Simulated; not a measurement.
**How the conductance of NiSi2/CaF2/NiSi2 changes with thickness**

Wanted: T(E), the conductance and its decay constant for NiSi2/CaF2/NiSi2. Both electrodes are NiSi2 fluorite(111); the barrier is CaF2 fluorite(111) (whole trilayers). In the first transport cell, after relaxation, the nearest pair of electrode and barrier is Si–F at 2.84 Å, along the normal, too long for a bond, at the lower face and Si–F at 2.84 Å, along the normal, too long for a bond, at the upper one. A gap without bonds adds to the barrier. All share a net of side 3.84 Å, which strains the lower electrode by +0.0 % and the barrier by -1.4 %, against typed lattice constants near PBE's. The first steps treat the bulk electrodes alone.

Main program and level: unnamed code; PBE DFT, plane waves, PAW files, in the first sound run; inputs show where later runs differ.

This is a report of a sequence of runs, with most program output left out.

## Step 1: The starting structure

Symmetry: Fm-3m, No. 225, cubic system. Conventional cell: a = 5.430 Å, b = 5.430 Å, c = 5.430 Å, α = 90.00°, β = 90.00°, γ = 90.00°. Nearest to Si lie 4 Ni at 2.35 Å. Nearest to Ni lie 8 Si at 2.35 Å. Farther neighbours are not listed.

## Step 2: Layer spacing of the electrode

The electrode is held to the junction's net and relaxed along the normal; its spacing is used for the ideal lead layers.

Contents of input.yaml:

```yaml
crystal:
  lattice:
    - [3.84, 0.0, 0.0]
    - [-1.92, 3.3255375505, 0.0]
    - [0.0, 0.0, 9.4043325761]
  atoms:
    - { symbol: Si, position: [0.0, 0.0, 0.0] }
    - { symbol: Ni, position: [0.3333333333, 0.6666666667, 0.0833333333] }
    - { symbol: Si, position: [0.6666666667, 0.3333333333, 0.1666666667] }
    - { symbol: Si, position: [0.3333333333, 0.6666666667, 0.3333333333] }
    - { symbol: Ni, position: [0.6666666667, 0.3333333333, 0.4166666667] }
    - { symbol: Si, position: [0.0, 0.0, 0.5] }
    - { symbol: Si, position: [0.6666666667, 0.3333333333, 0.6666666667] }
    - { symbol: Ni, position: [0.0, 0.0, 0.75] }
    - { symbol: Si, position: [0.3333333333, 0.6666666667, 0.8333333333] }
kpoints:
  mp_grid: { grid: [12, 12, 3] }
scf:
  occupations: { method: fermi_dirac, width: 0.1 }
  max_iter: 150
hamiltonian:
  xc: pbe
relax:
  f_tol: 0.01
  max_steps: 40
  cell: { fix: [a, b, angles] }
```

Run with:

```
$ dft run input.yaml --threads 8 --pin off --max-ram 24576MiB --backend cpu --events-out ev --progress --plain --runs-dir out
```

The job ended after 10 s (8 threads of Arm Neoverse V2, shared host; peak memory 0.73 GiB).

This run has no spin polarisation, although Ni can carry a moment.

Relaxation path:

| step | energy less that of the first step (eV) | largest force component (eV/Å) | pressure (GPa) | volume (Å³) |
| --- | --- | --- | --- | --- |
| 1 | 0.0000 | 0.0328 | 1.16 | 120.09 |
| 2 | -0.0060 | 0.0199 | 0.46 | 120.67 |
| 3 | -0.0076 | 0.0018 | -0.12 | 121.17 |
| 4* | -0.0079 | 0.0018 | -0.12 | 121.17 |

Relaxation steps marked * repeat the geometry before them on a plane-wave basis chosen anew for their cell, so energy and pressure can jump there.

The run keeps the 36 symmetry operations that it works with, so distortions that break them were not tested.

```csv
cell as run,before,after,change
a (Å),3.840,3.840,-0.0 %
b (Å),3.840,3.840,-0.0 %
c (Å),9.404,9.488,+0.9 %
volume (Å³/atom),13.34,13.46,+0.9 %
```

Numbers from this step:

* free energy: -21337.2501 eV
* Fermi energy: 12.85 eV
* pressure: -0.1177 GPa

The relaxation ends with a largest force component of 0.0018 eV/Å.

## Step 3: Relaxation

System of this step: NiSi2/CaF2/NiSi2. The cell holds 17 atoms: 6 Si, 2 Ni, 6 F and 3 Ca. Cell: a = 3.840 Å, b = 3.840 Å, c = 33.763 Å, α = 90.0°, β = 90.0°, γ = 120.0°. Vacuum lies along c.

The starting distances are typed guesses, too rough for a quantity that is exponential in distance. A short slab in vacuum serves: only the barrier and the layers next to it are taken over, and later cells can add or drop layers in the barrier's middle. The dipole correction removes the field that unlike faces would set up across the vacuum.

Contents of input.yaml:

```yaml
crystal:
  lattice:
    - [3.84, 0.0, 0.0]
    - [-1.92, 3.3255375505, 0.0]
    - [0.0, 0.0, 33.7627979556]
  atoms:
    - { symbol: Si, position: [0.33333333, 0.66666667, 0.236947187] }
    - { symbol: Si, position: [0.0, 0.0, 0.2833707318] }
    - { symbol: Ni, position: [0.33333333, 0.66666667, 0.3065825041] }
    - { symbol: Si, position: [0.66666667, 0.33333333, 0.3297942765] }
    - { symbol: F, position: [0.66666667, 0.33333333, 0.3810341057] }
    - { symbol: Ca, position: [0.0, 0.0, 0.4048272846] }
    - { symbol: F, position: [0.33333333, 0.66666667, 0.4286204634] }
    - { symbol: F, position: [0.0, 0.0, 0.4762068211] }
    - { symbol: Ca, position: [0.33333333, 0.66666667, 0.5] }
    - { symbol: F, position: [0.66666667, 0.33333333, 0.5237931789] }
    - { symbol: F, position: [0.33333333, 0.66666667, 0.5713795366] }
    - { symbol: Ca, position: [0.66666667, 0.33333333, 0.5951727154] }
    - { symbol: F, position: [0.0, 0.0, 0.6189658943] }
    - { symbol: Si, position: [0.0, 0.0, 0.6702057235] }
    - { symbol: Ni, position: [0.33333333, 0.66666667, 0.6934174959] }
    - { symbol: Si, position: [0.66666667, 0.33333333, 0.7166292682] }
    - { symbol: Si, position: [0.33333333, 0.66666667, 0.763052813] }
kpoints:
  mp_grid: { grid: [8, 8, 1] }
scf:
  occupations: { method: fermi_dirac, width: 0.1 }
  max_iter: 150
hamiltonian:
  xc: pbe
efield:
  axis: 3
  dipole_correction: true
relax:
  f_tol: 0.04
  max_steps: 60
output:
  forces: true
```

Run time: 53 s. Hardware: 8 threads; peak memory 1.6 GiB.

Step by step:

```
step  energy less that of the first step (eV)  largest force component (eV/Å)
   1                                   0.0000                          3.2710
   2                                  -0.4757                          2.0042
   3                                  -0.9889                          0.7114
   4                                  -1.2268                          0.3310
   5                                  -1.3452                          0.2037
   6                                  -1.4206                          0.1495
   7                                  -1.4679                          0.0633
   8                                  -1.4914                          0.0583
   9                                  -1.5002                          0.0364
  10                                  -1.5006                          0.0279
```

Forces are held to the 6 operations that the run works with; a distortion that breaks them can't arise in this run.

The atoms that moved most (Å):

| atom | dx | dy | dz | length |
| --- | --- | --- | --- | --- |
| Si16 | 0.000 | 0.000 | 1.267 | 1.267 |
| Si2 | 0.000 | 0.000 | -1.267 | 1.267 |
| Si14 | 0.000 | 0.000 | 1.125 | 1.125 |
| Si4 | 0.000 | 0.000 | -1.125 | 1.125 |
| Ni15 | 0.000 | 0.000 | 0.980 | 0.980 |
| Ni3 | 0.000 | 0.000 | -0.980 | 0.980 |
| Si17 | 0.000 | 0.000 | 0.945 | 0.945 |
| Si1 | 0.000 | 0.000 | -0.945 | 0.945 |

Numbers from this step:

* free energy: -25811.1673 eV
* Fermi energy: 3.166 eV
* work function, upper face: 4.739 eV
* work function, lower face: 4.739 eV
* dipole moment: 1.71e-6 e·Å
* dipole field: 7.17e-7 V/Å

The largest force component on a free atom ends at 0.028 eV/Å. The work functions of the outer faces are 4.74 and 4.74 eV.

## Step 4: The open system: T(E)

This step: PBE DFT, plane waves, PAW files; ballistic transmission by layer matching between semi-infinite leads.

System of this step: NiSi2/CaF2/NiSi2. The cell holds 59 atoms: 34 Si, 16 Ni, 6 F and 3 Ca. Cell: a = 3.840 Å, b = 3.840 Å, c = 78.023 Å, α = 90.0°, β = 90.0°, γ = 120.0°. Regions: left electrode, 25 atoms (17 Si and 8 Ni); barrier, 9 atoms (6 F and 3 Ca); right electrode, 25 atoms (17 Si and 8 Ni). Vacuum lies along c.

The relaxed core is set between ideal electrode layers (this cell holds 9 atomic planes between the electrodes; where that differs from the relaxed slab, whole periods were copied in or cut out without a new relaxation), which the solver continues as semi-infinite leads. A wide energy window on a coarse mesh (12×12) shows where the Fermi level lies against the barrier's bands; the projected density of states shows how far the metals' states reach in.

Contents of input.yaml:

```yaml
crystal:
  lattice:
    - [3.84, 0.0, 0.0]
    - [-1.92, 3.3255375505, 0.0]
    - [0.0, 0.0, 78.0231541182]
  atoms:
    - { symbol: Si, position: [0.0, 0.0, 0.0897169575] }
    - { symbol: Si, position: [0.66666667, 0.33333333, 0.1097330321] }
    - { symbol: Ni, position: [0.0, 0.0, 0.1199929944] }
    - { symbol: Si, position: [0.33333333, 0.66666667, 0.1302529567] }
    - { symbol: Si, position: [0.0, 0.0, 0.1502690314] }
    - { symbol: Ni, position: [0.33333333, 0.66666667, 0.1605289937] }
    - { symbol: Si, position: [0.66666667, 0.33333333, 0.170788956] }
    - { symbol: Si, position: [0.33333333, 0.66666667, 0.1908050306] }
[... 47 atom lines left out ...]
    - { symbol: Si, position: [0.33333333, 0.66666667, 0.8697470433] }
    - { symbol: Ni, position: [0.66666667, 0.33333333, 0.8800070056] }
    - { symbol: Si, position: [0.0, 0.0, 0.8902669679] }
    - { symbol: Si, position: [0.66666667, 0.33333333, 0.9102830425] }
kpoints:
  mp_grid: { grid: [8, 8, 1] }
scf:
  occupations: { method: fermi_dirac, width: 0.1 }
  max_iter: 150
hamiltonian:
  xc: pbe
output:
  transmission:
    kmesh: [12, 12]
    e_range: [-2.5, 2.5]
    de: 0.1
    leads: [[10, 13], [45, 48]]
  dos: { projected: true, e_range: [-6, 5], de: 0.05 }
  write_potential: true
  write_density: true
  volumetric_format: npy
  elf: true
```

Run time: 3.3 min. Hardware: 8 threads; peak memory 13 GiB; 23 min of CPU time.

This step gave:

* free energy: -125385.0687 eV
* Fermi energy: 8.639 eV
* level to which the leads are filled: 0 eV from the Fermi level
* transmission at the Fermi level (a spin, zone mean): 5.13e-7
* channels of the lower lead: 1.160
* channels of the upper lead: 1.160
* potential step in the lower lead: 12 meV
* potential step in the upper lead: 12 meV

One spin. Transmission, zone mean against energy, zero at the Fermi level:

energy (eV), log10 transmission, zone mean and a bar from the least value:
```
    -2.50       -7.1 
    -2.30       -7.1 
    -2.20       -7.1 
    -2.00       -7.1 
    -1.80       -7.1 
    -1.60       -6.9 ##
    -1.50       -6.9 ##
    -1.30       -6.8 ##
    -1.10       -6.7 ###
    -0.90       -6.8 ##
    -0.80       -6.8 ##
    -0.60       -6.6 ####
    -0.40       -6.9 ##
    -0.30       -6.7 ###
    -0.10       -6.4 #####
     0.00       -6.3 ######
     0.10       -6.4 ######
     0.30       -6.1 ########
     0.40       -6.1 ########
     0.60       -4.9 #################
     0.80       -5.5 ############
     0.90       -5.5 ############
     1.10       -5.3 ##############
     1.30       -4.9 #################
     1.50       -4.3 #####################
     1.60       -4.2 ######################
     1.80       -5.2 ###############
     2.00       -4.5 ###################
     2.10       -3.1 ##############################
     2.20       -3.9 #########################
     2.30       -3.7 ##########################
     2.50       -3.4 ############################
```

One spin. Table of open channels, zone mean, lower lead = upper lead by energy, zero at the Fermi level:

energy (eV), open channels, zone mean, lower lead = upper lead and a bar from the least value:
```
    -2.50       1.67 #############
    -2.40       1.67 #############
    -2.20       1.80 ###############
    -2.10       1.80 ###############
    -2.00       1.80 ###############
    -1.80       1.88 ################
    -1.70       1.84 ################
    -1.60       1.72 ##############
    -1.40       1.49 ###########
    -1.30       1.31 ########
    -1.10       1.10 ######
    -1.00       1.02 #####
    -0.90       1.02 #####
    -0.70       0.90 ###
    -0.60       0.85 ##
    -0.50       0.69 
    -0.30       0.70 
    -0.20       0.99 ####
    -0.10       1.12 ######
     0.00       1.16 ######
     0.10       1.12 ######
     0.20       1.24 ########
     0.30       1.41 ##########
     0.50       1.58 ############
     0.60       1.67 #############
     0.70       1.76 ##############
     0.90       1.92 #################
     1.00       1.97 #################
     1.10       2.05 ##################
     1.30       1.55 ############
     1.40       1.55 ############
     1.60       1.03 #####
     1.70       0.69 
     1.80       0.67 
     2.00       1.49 ###########
     2.10       2.58 #########################
     2.20       2.79 ############################
     2.40       2.93 ##############################
     2.50       2.91 ##############################
```

Transmission over k1 and k2. At 0.0000 eV from the Fermi level; zeros and values more than six decades under the largest are shown at that floor.

log10 of the mean of each cell; the least values stand at a floor. Values, 12 rows by 12 columns:
```
 -8.7  -8.0  -8.0 -11.2 -11.2  -8.0  -8.0  -8.7  -8.6 -11.2 -11.2  -8.6
 -9.1  -8.0  -7.4  -7.5  -7.6  -7.5  -7.4  -8.0  -9.1 -11.2 -11.2 -11.2
-11.2 -11.2  -7.5  -6.6  -6.6  -6.6  -6.6  -7.5 -11.2 -11.2 -11.2 -11.2
 -9.1 -11.2  -7.6  -6.6  -5.8  -5.2  -5.8  -6.6  -7.6 -11.2  -9.1  -8.6
 -8.7  -8.0  -7.5  -6.6  -5.2  -5.5  -5.5  -5.2  -6.6  -7.5  -8.0  -8.7
 -9.8  -8.0  -7.4  -6.6  -5.8  -5.5 -11.2  -5.5  -5.8  -6.6  -7.4  -8.0
 -8.7  -8.7  -8.0  -7.5  -6.6  -5.2  -5.5  -5.5  -5.2  -6.6  -7.5  -8.0
 -9.1  -8.6  -9.1 -11.2  -7.6  -6.6  -5.8  -5.2  -5.8  -6.6  -7.6 -11.2
-11.2 -11.2 -11.2 -11.2 -11.2  -7.5  -6.6  -6.6  -6.6  -6.6  -7.5 -11.2
 -9.1 -11.2 -11.2 -11.2  -9.1  -8.0  -7.4  -7.5  -7.6  -7.5  -7.4  -8.0
 -8.7  -8.6 -11.2 -11.2  -8.6  -8.7  -8.0  -8.0 -11.2 -11.2  -8.0  -8.0
 -9.8  -8.7  -9.1 -11.2  -9.1  -8.7  -9.8  -8.7  -9.1 -11.2  -9.1  -8.7
```
Columns: k1 (b1) from -0.5 to 0.417; rows upwards: k2 (b2) from -0.5 to 0.417.

Open channels of the lower lead over k1 and k2. At 0.0000 eV from the Fermi level.

Ten even steps from '_' (0.00) to '@' (3.00):
```
------____--------____--
------**--**------______
____**@@****@@**________
--__--**@@--@@**--__----
----****--****--****----
------@@@@******@@@@----
------****--****--****--
------__--**@@--@@**--__
__________**@@****@@**__
--______------**--**----
----____--------____----
------__----------__----
```
Columns: k1 (b1) from -0.5 to 0.417; rows upwards: k2 (b2) from -0.5 to 0.417.

Projected DOS an atom over height of the atomic layer and energy from the Fermi level. Layers: Si Si Ni Si Si Ni Si Si Ni Si Si Ni Si Si Ni Si Si Ni Si Si Ni Si Si Ni Si F Ca F F Ca F F Ca F Si Ni Si Si Ni Si Si Ni Si Si Ni Si Si Ni Si Si Ni Si Si Ni Si Si Ni Si Si; projections on atoms miss part of the total, and the computed bands can run out at the top of the range; a column is the mean of 4 neighbouring layers, the last of those left over.

Ten even steps from '0' (0.00 states/eV) to '9' (2.94 states/eV), each cell a mean:
```
000000000000000
110111000110111
111111000111111
111111000111111
111111000111111
111111000111111
110000000100011
111110000111111
111111000111111
111111000111111
000000000000001
000000000000001
211111001111112
211111001111113
223222001123222
224226004224223
559559004559556
224223002224223
223222001223222
234334775334332
112121454122211
011111452111110
```
Columns: height of the atomic layer (Å) from 8.77 to 69.7 (not evenly spaced); rows upwards: energy from the Fermi level (eV) from -6 to 5.

ELF in the ca plane at fractional y = 0.000, with atoms of Si and Ni and Ca and F within 0.2 Å of it. It is the smooth field of the valence electrons, not physical close to the nuclei.

Ten even steps from '0' (0.00) to '9' (0.84), each cell a mean:
```
93289798400000027988941797534420000255334862
61158985100000003899721698777531011368766753
00013420000000000144300488876653234556776555
12100000001001000000000245544666566654444445
34200000001001100000000123334677777753333345
23200000001001100000000234334677677753333345
00001100000000000012100367765655445555665455
20036752000000001577511589887642112467876654
82179997200000016999831697556521001357535762
94288688400000038967941797622320000244344862
```
Columns run along c (16.0 Å, from fractional 0.47 to 0.67 of the cell), rows up along a (3.8 Å). Atoms in or near the plane, at fractional coordinates: F at (0.49, 0.00), F at (0.55, 0.00), Si at (0.59, 0.00), Si at (0.65, 0.00).

Valence density in the ca plane at fractional y = 0.000, with atoms of Si and Ni and Ca and F within 0.2 Å of it. It is the smooth field of the valence electrons, not physical close to the nuclei.

Ten steps, logarithmic in the rise over the least value, from '0' (0 e/Å³) to '9' (37 e/Å³), each cell a mean:
```
10111258852111011000000000356531136641000000
11111124421111111100000000134310013320000000
11111111111111111100000000001000000000000000
11000111111000111111000000000000000000000000
10000011110000011111000000000000000000000000
10000111111000011111000000000000000000000000
11000111111001111110000000000000000000000000
11111112211111111100000000012100001110000000
11111146641111111000000000245420024531000000
00011269962110001000000001356531147752000000
```
Columns run along c (16.0 Å, from fractional 0.33 to 0.53 of the cell), rows up along a (3.8 Å). Atoms in or near the plane, at fractional coordinates: Si at (0.33, 0.00), Ni at (0.36, 0.00), Si at (0.39, 0.00), Ca at (0.46, 0.00), F at (0.49, 0.00).

Electrostatic potential energy in the ca plane at fractional y = 0.000, with atoms of Si and Ni and Ca and F within 0.2 Å of it. With pseudopotentials it is smooth inside the atoms' cores, unlike the true potential.

Ten even steps from '0' (-50 eV) to '9' (12 eV), each cell a mean:
```
72002785101589999999851015897325999999999842
97446898545899999999975457899879999999999987
99889999888999999999998889999999999999999999
99999999999999999999999999999999899999999899
88998899999888999999999999999998889999998889
88998899999888999999999999999998889999998889
99999999999999999999999999999999999999999999
98778998767899999999987678999999999999999999
84114887312689999999863126898547999999999964
72001785000489999999850004896224999999999832
```
Columns run along c (16.0 Å, from fractional 0.35 to 0.56 of the cell; values clipped at the 3rd and 97th percentile), rows up along a (3.8 Å). Atoms in or near the plane, at fractional coordinates: Ni at (0.36, 0.00), Si at (0.39, 0.00), Ca at (0.46, 0.00), F at (0.49, 0.00), F at (0.55, 0.00).

At the Fermi level the transmission is 5.1e-7, as a zone mean for one spin on this coarse mesh. At the Fermi level the layers of this cell's barrier hold from 4.3e-5 to 0.022 states an eV and atom. In the worse lead the potential repeats within 12 meV, which the program lets pass.

(Continued in part 2 of 2.)

[Logs are printed without paths, hosts, clocks, repeated set-up lines and the standing remarks that a program may print on its own settings, such as how far it seeks lower states.]

[Hosts, paths, dates, database ids (printed as entryN), source tags and the programs' standing remarks are cut or masked in the printed files.]
